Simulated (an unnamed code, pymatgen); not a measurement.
## What cell gives these lines?

Radiation: neutrons of λ = 1 Å. One phase. Its formula is Ti2GaSe4. Its calculated density is 4.82 g/cm³.

Simulated with pymatgen: kinematic powder neutron diffraction, constant wavelength, bound coherent scattering lengths of natural elements, Lorentz factor 1/(sin² θ cos θ), nuclear scattering alone; no thermal factor. Listed are all lines between 0° and 25°, the first 21.

2θ in degrees (relative intensity): 7.717 (4.8), 9.993 (4.9), 10.018 (5.8), 14.808 (2.6), 14.859 (1.3), 15.470 (29), 16.483 (4.3), 18.518 (14), 18.520 (7.2), 19.815 (2.7), 20.064 (1.5), 20.075 (100), 20.101 (3.3), 20.115 (49), 21.466 (1.5), 21.525 (1.7), 23.294 (26), 24.176 (14), 24.239 (28), 24.879 (1.5), 24.900 (1.7)

Q: What are the crystal system, the lattice parameters and the possible space groups?

A cell with monoclinic axes accounts for every line: 1/d² = h²a*² + k²b*² + l²c*² + 2hl a*c* cos β*. Least squares over the listed lines gives a*² = 0.004529, b*² = 0.077661, c*² = 0.030345 and 2a*c* cos β* = 0.008981 Å⁻².

```
2θ (°)  1/d² obs     hkl  1/d² calc
 7.717   0.01811     200    0.01811
 9.993   0.03034     001    0.03034
10.018   0.03049  2 0 -1    0.03050
14.808   0.06642     201    0.06642
14.859   0.06688  4 0 -1    0.06688
15.470   0.07246     400    0.07246
16.483   0.08219     110    0.08219
18.518   0.10355  1 1 -1    0.10355
18.520   0.10357  2 0 -2    0.10357
19.815   0.11842     310    0.11842
20.064   0.12138     002    0.12138
20.075   0.12151     111    0.12152
20.101   0.12182  3 1 -1    0.12182
20.115   0.12199  4 0 -2    0.12199
21.466   0.13873     401    0.13873
21.525   0.13948  6 0 -1    0.13949
23.294   0.16302     600    0.16303
24.176   0.17542     202    0.17542
24.239   0.17632  5 1 -1    0.17632
24.879   0.18560  1 1 -2    0.18561
24.900   0.18591  3 1 -2    0.18591
```

Cell: a = 16.0871 Å, b = 3.5884 Å, c = 6.2146 Å, β = 112.52°; volume 331.4 Å³. Other choices of a and c in the same plane describe the same lattice.

All indices obey h+k=2n, so the lattice is C-centred (C). The space group sets no further condition on zones or rows. Absences alone leave C2, Cm and C2/m; intensities must choose among them.

Z = ρV/(1.6605 M) = 4.82 × 331.4/(1.6605 × 481.30) = 2.00, so Z = 2.

The pattern was computed from this structure, Ti2GaSe4, C2/m (no. 12):

| site | atom | x | y | z |
| --- | --- | --- | --- | --- |
| 4i | Se | 0.8513 | 1/2 | 0.6849 |
| 4i | Se | 0.6454 | 1/2 | 0.8142 |
| 2a | Ga | 0 | 0 | 0 |
| 4i | Ti | 0.7529 | 1/2 | 0.2470 |

A made-up structure: cell and coordinates come from a r2SCAN relaxation of a made-up starting structure.

Measured cost of the runs behind these results (Ti2GaSe4), all on 4 threads of Arm Neoverse V2, shared host:

| program | run | level | atoms | k-mesh | cutoff | wall time |
| --- | --- | --- | --- | --- | --- | --- |
| pymatgen | neutron powder pattern | – | – | – | – | 1.2 s |
| unnamed code | cell relaxation | r2SCAN | 7 | 8×8×5 | 500 eV | 7.3 min |

[Logs are printed without paths, hosts, clocks, repeated set-up lines and the standing remarks that a program may print on its own settings, such as how far it seeks lower states.]

[A formula made up here can match a known compound.]
